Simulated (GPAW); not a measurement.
# Work function of honeycomb SnS monolayer at several levels, part 2 of 2

How far do functional and basis move the work function of honeycomb SnS monolayer? Where a layer proves gapped, the work function hangs on where the smearing puts the Fermi level, and the band edges take its place.

GPAW 26.7.0; GPAW, PAW setups; layer in a repeated cell with vacuum, relaxation of atoms and in-plane cell (the session's first sound run).

So far, upper work function (eV): step 3 (the slab's potential, PBE, GPAW) 4.37; step 4 (self-consistent run: xc = "vdW-DF2", GPAW, PAW setups, GPAW) 4.44; step 5 (self-consistent run: xc = "LDA") 4.60; step 6 (OptPBE vdW: xc = "optPBE-vdW", GPAW, PAW setups, GPAW) 4.37; step 7 (self-consistent run: xc = "revPBE") 4.27.

### 8. Self-consistent run: xc = "RPBE"

Level of this step: GPAW, PAW setups; slab in vacuum (GPAW).

The same geometry under RPBE, to see how far the functional moves the levels against the vacuum.

Input file run.py:

```python
import json
import numpy as np
from ase import Atoms
from gpaw import GPAW, PW

slab = Atoms(
    ['S', 'Sn'],
    positions=[
        [1.87500, 1.08253, 9.00000],
        [0.00000, 2.16506, 10.46000]],
    cell=[[3.75, 0.0, 0.0], [-1.875, 3.2476, 0.0], [0.0, 0.0, 19.46]],
    pbc=[True, True, False])

slab.calc = GPAW(mode=PW(400), xc='RPBE', kpts={'size': (9, 9, 1), 'gamma': True},
                 occupations={'name': 'fermi-dirac', 'width': 0.05}, nbands='200%',
                 convergence={'density': 1e-05}, maxiter=200,
                 poissonsolver={'dipolelayer': 'xy'},
                 symmetry={'tolerance': 1e-3}, txt='slab.txt')
result = {}
energy = slab.get_potential_energy()
fermi = slab.calc.get_fermi_level()
v = slab.calc.get_electrostatic_potential().mean((0, 1)) - fermi
n = slab.calc.get_pseudo_density().mean((0, 1))
L = slab.cell[2, 2]
z = np.arange(len(v)) * L / len(v)
low, high = slab.positions[:, 2].min(), slab.positions[:, 2].max()
below, above = np.interp([low - 6.8, high + 6.8], z, v)
slopes = [np.interp(x, z, np.gradient(v, z)) for x in (low - 6.8, high + 6.8)]
eps = np.array([[slab.calc.get_eigenvalues(k, s) for k in range(len(slab.calc.get_ibz_k_points()))]
                for s in range(slab.calc.get_number_of_spins())]) - fermi
top, bottom = eps[eps < 0].max(), eps[eps > 0].min()
dipole = slab.get_dipole_moment()[2]
print(f'energy {energy:.4f} eV, Fermi level {fermi:.4f} eV, dipole {dipole:.5f} e A')
print(f'potential 6.8 A off the faces, from the Fermi level: lower {below:.4f} eV, upper {above:.4f} eV')
print(f'slope of the potential there: lower {slopes[0]:.5f}, upper {slopes[1]:.5f} eV/A')
print(f'nearest levels on the mesh: {top:.4f} and {bottom:.4f} eV')
print('magnetic moment', round(slab.get_magnetic_moment(), 3))
result.update(energy=energy, fermi=fermi, dipole=dipole, below=below, above=above, slopes=slopes, edges=[top, bottom],
              z=z.tolist(), v=v.tolist(), n=n.tolist(), positions=slab.positions.tolist(),
              forces=slab.get_forces(apply_constraint=False).tolist(), moments=slab.get_magnetic_moments().tolist())
json.dump(result, open('result.json', 'w'))
```

On the command line:

```bash
> OMP_NUM_THREADS=1 OPENBLAS_NUM_THREADS=1 python run.py
```

Log:

```text
energy -8.1534 eV, Fermi level -2.5675 eV, dipole 0.07736 e A
potential 6.8 A off the faces, from the Fermi level: lower 5.4142 eV, upper 4.2642 eV
slope of the potential there: lower -0.00003, upper 0.00003 eV/A
nearest levels on the mesh: -1.1780 and 1.2076 eV
magnetic moment 0.0
```

Run time: 16 s. Hardware: 1 thread of Intel Xeon at 2.60GHz (Ice Lake), shared host; peak memory 0.19 GiB.

This step gave:

```yaml
dipole_along_the_normal: 0.07736 e·Å
levels_nearest_the_fermi_level_on_the_mesh: -1.178, 1.208 eV from the Fermi level
upper_work_function: 4.264 eV
lower_work_function: 5.414 eV
upper_ionisation_energy: 5.442 eV
```

Table of electrostatic potential energy of an electron (without an applied field's), less the Fermi level, planar mean by z:

| z (Å) | electrostatic potential energy of an electron (without an applied field's), less the Fermi level, planar mean (eV) |
| --- | --- |
| 0.0 | 4.84 |
| 0.5 | 5.41 |
| 1.0 | 5.41 |
| 1.5 | 5.41 |
| 2.0 | 5.41 |
| 2.5 | 5.41 |
| 3.0 | 5.41 |
| 3.5 | 5.41 |
| 4.0 | 5.41 |
| 4.5 | 5.41 |
| 5.0 | 5.41 |
| 5.5 | 5.41 |
| 6.0 | 5.41 |
| 6.5 | 5.40 |
| 7.0 | 5.33 |
| 7.5 | 5.05 |
| 8.0 | 3.74 |
| 8.5 | -2.10 |
| 9.0 | -13.0 |
| 9.5 | -6.14 |
| 10.0 | -9.32 |
| 10.5 | -15.8 |
| 11.0 | -6.43 |
| 11.5 | 0.858 |
| 12.0 | 3.27 |
| 12.5 | 3.98 |
| 13.0 | 4.18 |
| 13.5 | 4.24 |
| 14.0 | 4.26 |
| 14.5 | 4.26 |
| 15.0 | 4.26 |
| 15.5 | 4.26 |
| 16.0 | 4.26 |
| 16.5 | 4.26 |
| 17.0 | 4.26 |
| 17.5 | 4.26 |
| 18.0 | 4.26 |
| 18.5 | 4.26 |
| 19.0 | 4.26 |

The highest filled level lies 1.18 eV under the Fermi level, so the ionisation energy from the upper face is 4.264 + 1.18 = 5.442 eV, against 5.535 eV in the base run.

### 9. Real-space grid: mode = "fd"

A real-space grid is a second complete basis, so it checks the plane-wave result.

run.py, as its differences from that of step 8:

```diff
@@ -3,3 +3,3 @@
 from ase import Atoms
-from gpaw import GPAW, PW
+from gpaw import GPAW
 
@@ -13,3 +13,3 @@
 
-slab.calc = GPAW(mode=PW(400), xc='RPBE', kpts={'size': (9, 9, 1), 'gamma': True},
+slab.calc = GPAW(mode='fd', h=0.18, xc='PBE', kpts={'size': (9, 9, 1), 'gamma': True},
                  occupations={'name': 'fermi-dirac', 'width': 0.05}, nbands='200%',
```

Log:

```text
energy -8.8206 eV, Fermi level -4.9269 eV, dipole 0.07576 e A
potential 6.8 A off the faces, from the Fermi level: lower 5.4901 eV, upper 4.3637 eV
slope of the potential there: lower -0.00000, upper 0.00000 eV/A
nearest levels on the mesh: -1.1729 and 1.1561 eV
magnetic moment 0.0
```

It took 73 s on 1 thread; peak memory 0.46 GiB.

This step gave:

* dipole along the normal: 0.07576 e·Å
* levels nearest the Fermi level on the mesh: -1.173, 1.156 eV from the Fermi level
* upper work function: 4.364 eV
* lower work function: 5.490 eV
* upper ionisation energy: 5.537 eV

Table of electrostatic potential energy of an electron (without an applied field's), less the Fermi level, planar mean by z:

z (Å), electrostatic potential energy of an electron (without an applied field's), less the Fermi level, planar mean (eV) and a bar from the least value:
```
      0.0        4.9 #############################
      0.5        5.5 ##############################
      1.0        5.5 ##############################
      1.5        5.5 ##############################
      2.0        5.5 ##############################
      2.5        5.5 ##############################
      3.0        5.5 ##############################
      3.5        5.5 ##############################
      4.0        5.5 ##############################
      4.5        5.5 ##############################
      5.0        5.5 ##############################
      5.5        5.5 ##############################
      6.0        5.5 ##############################
      6.5        5.5 ##############################
      7.0        5.4 ##############################
      7.5        5.1 #############################
      8.0        3.8 ############################
      8.5       -2.0 ###################
      9.0      -13.0 ####
      9.5       -6.1 ##############
     10.0       -9.2 #########
     10.5      -15.6 
     11.0       -6.3 #############
     11.5        1.0 ########################
     12.0        3.4 ###########################
     12.5        4.1 ############################
     13.0        4.3 ############################
     13.5        4.3 ############################
     14.0        4.4 ############################
     14.5        4.4 ############################
     15.0        4.4 ############################
     15.5        4.4 ############################
     16.0        4.4 ############################
     16.5        4.4 ############################
     17.0        4.4 ############################
     17.5        4.4 ############################
     18.0        4.4 ############################
     18.5        4.4 ############################
     19.0        4.4 ############################
```

The highest filled level lies 1.17 eV under the Fermi level, so the ionisation energy from the upper face is 4.364 + 1.17 = 5.537 eV, against 5.535 eV in the base run.

### 10. Atomic orbitals: mode = "lcao"

Atom-centred orbitals end a few angstrom from the surface, which tests how much the density's tail matters.

run.py, as its differences from that of step 9:

```diff
@@ -13,4 +13,4 @@
 
-slab.calc = GPAW(mode='fd', h=0.18, xc='PBE', kpts={'size': (9, 9, 1), 'gamma': True},
-                 occupations={'name': 'fermi-dirac', 'width': 0.05}, nbands='200%',
+slab.calc = GPAW(mode='lcao', basis='dzp', h=0.18, xc='PBE', kpts={'size': (9, 9, 1), 'gamma': True},
+                 occupations={'name': 'fermi-dirac', 'width': 0.05}, nbands='120%',
                  convergence={'density': 1e-05}, maxiter=200,
```

Log:

```text
energy -8.1160 eV, Fermi level -4.6901 eV, dipole 0.08652 e A
potential 6.8 A off the faces, from the Fermi level: lower 5.3332 eV, upper 4.0471 eV
slope of the potential there: lower -0.00000, upper -0.00000 eV/A
nearest levels on the mesh: -1.2316 and 1.0605 eV
magnetic moment 0.0
```

The job ended after 24 s (1 thread; peak memory 0.27 GiB).

This step gave:

```
dipole along the normal                    : 0.08652 e·Å
levels nearest the Fermi level on the mesh : -1.232, 1.061 eV from the Fermi level
upper work function                        : 4.047 eV
lower work function                        : 5.333 eV
upper ionisation energy                    : 5.279 eV
```

Electrostatic potential energy of an electron (without an applied field's), less the Fermi level, planar mean against z:

| z (Å) | electrostatic potential energy of an electron (without an applied field's), less the Fermi level, planar mean (eV) |
| --- | --- |
| 0 | 4.69 |
| 1 | 5.33 |
| 2 | 5.33 |
| 3 | 5.33 |
| 4 | 5.33 |
| 5 | 5.33 |
| 6 | 5.33 |
| 7 | 5.31 |
| 8 | 3.76 |
| 9 | -13.2 |
| 10 | -9.51 |
| 11 | -6.44 |
| 12 | 3.22 |
| 13 | 4.02 |
| 14 | 4.05 |
| 15 | 4.05 |
| 16 | 4.05 |
| 17 | 4.05 |
| 18 | 4.05 |
| 19 | 4.05 |

The highest filled level lies 1.23 eV under the Fermi level, so the ionisation energy from the upper face is 4.047 + 1.23 = 5.279 eV, against 5.535 eV in the base run.

### 11. All levels side by side

Times are for 1 thread of Intel Xeon at 2.60GHz (Ice Lake), shared host. The series side by side:

| no. | run | upper ionisation energy (eV) | time | memory (GiB) |
| --- | --- | --- | --- | --- |
| 1 | pw | 5.535 | 15 s | 0.19 |
| 2 | vdW DF2 | 5.773 | 27 s | 0.34 |
| 3 | LDA | 5.755 | 15 s | 0.18 |
| 4 | optPBE vdW | 5.684 | 27 s | 0.34 |
| 5 | revPBE | 5.446 | 16 s | 0.19 |
| 6 | RPBE | 5.442 | 16 s | 0.19 |
| 7 | fd | 5.537 | 73 s | 0.46 |
| 8 | lcao | 5.279 | 24 s | 0.27 |

### 12. Side by side

Results and costs are gathered.

This step: comparison of work functions, dipole and cost (GPAW 26.7.0).

Ladder, by row:

| step | code | work function, upper (eV) | work function, lower (eV) | dipole (e Å) | wall time (s) | peak memory (GiB) | threads |
| --- | --- | --- | --- | --- | --- | --- | --- |
| pw | GPAW | 4.365 | 5.497 | 0.07612 | 14.9 | 0.19 | 1 |
| vdW-DF2 | GPAW | 4.437 | 5.763 | 0.08921 | 27.47 | 0.34 | 1 |
| LDA | GPAW | 4.604 | 5.717 | 0.07484 | 14.77 | 0.18 | 1 |
| optPBE-vdW | GPAW | 4.37 | 5.59 | 0.08207 | 26.87 | 0.34 | 1 |
| revPBE | GPAW | 4.273 | 5.411 | 0.07659 | 15.98 | 0.19 | 1 |
| RPBE | GPAW | 4.264 | 5.414 | 0.07736 | 15.97 | 0.19 | 1 |
| fd | GPAW | 4.364 | 5.49 | 0.07576 | 73.35 | 0.46 | 1 |
| lcao | GPAW | 4.047 | 5.333 | 0.08652 | 23.67 | 0.27 | 1 |

### 13. A changed run

One more run, with changed settings.

This step: GPAW, PAW setups; slab in vacuum (GPAW 26.7.0).

run.py, as its differences from that of step 10:

```diff
@@ -3,3 +3,3 @@
 from ase import Atoms
-from gpaw import GPAW
+from gpaw import GPAW, PW
 
@@ -13,5 +13,5 @@
 
-slab.calc = GPAW(mode='lcao', basis='dzp', h=0.18, xc='PBE', kpts={'size': (9, 9, 1), 'gamma': True},
-                 occupations={'name': 'fermi-dirac', 'width': 0.05}, nbands='120%',
-                 convergence={'density': 1e-05}, maxiter=200,
+slab.calc = GPAW(mode=PW(400), xc='PBE', kpts={'size': (9, 9, 1), 'gamma': True},
+                 occupations={'name': 'fermi-dirac', 'width': 0.05}, nbands='80%',
+                 convergence={'density': 1e-05}, maxiter=100,
                  poissonsolver={'dipolelayer': 'xy'},
```

Log:

```text
ValueError: Too few bands!  Electrons: 20.0, bands: 80%
```

Elapsed: 0.81 s, on 1 thread; peak memory 0.1 GiB.

The input was rejected at the start.

The program's message: “ValueError: Too few bands! Electrons: 20.0, bands: 80%”

The change that led to it: nbands = "80 % of the filled bands".

### 14. Results

| Item | Value |
| --- | --- |
| work function, upper and lower face (Fermi level placed in the gap by the smearing) | 4.365 and 5.497 eV |
| ionisation energy from the upper face (highest filled level on the mesh) | 5.53 eV |
| electron affinity from the upper face (lowest empty Kohn-Sham level on the mesh) | 3.20 eV |
| dipole along the normal | 0.0761 e Å |

With plane waves and PBE the ionisation energy from the upper face is 5.53 eV and the Kohn-Sham electron affinity 3.20 eV. The two faces differ by 1.1 eV, the step that the slab's dipole makes (e p/(ε0 A) gives 1.1 eV), so the dipole layer is needed. The levels nearest the Fermi level on the mesh lie 2.33 eV apart, so the slab is gapped there: the smearing puts the Fermi level inside the gap, and from either face the ionisation energy is the work function plus 1.2 eV. Both are Kohn-Sham levels on the mesh, and semilocal gaps are too small, so the affinity tends to come out too large and the ionisation energy too small. Work functions of a gapped slab move with the place of the Fermi level in the gap; over the runs without a planted fault the highest filled level on the mesh lies 5.28 (lcao) to 5.77 eV (vdW-DF2) under the upper vacuum level. The relaxation of atoms and cell ran in a fully periodic cell without the dipole layer, so the atoms of this polar layer felt a small spurious field. The layer's cell and atoms come from the relaxation; spin-orbit coupling and temperature are left out.

[Logs are printed without paths, hosts, clocks, repeated set-up lines and the standing remarks that a program may print on its own settings, such as how far it seeks lower states.]

[Hosts, paths, dates, database ids (printed as entryN), source tags and the programs' standing remarks are cut or masked in the printed files.]
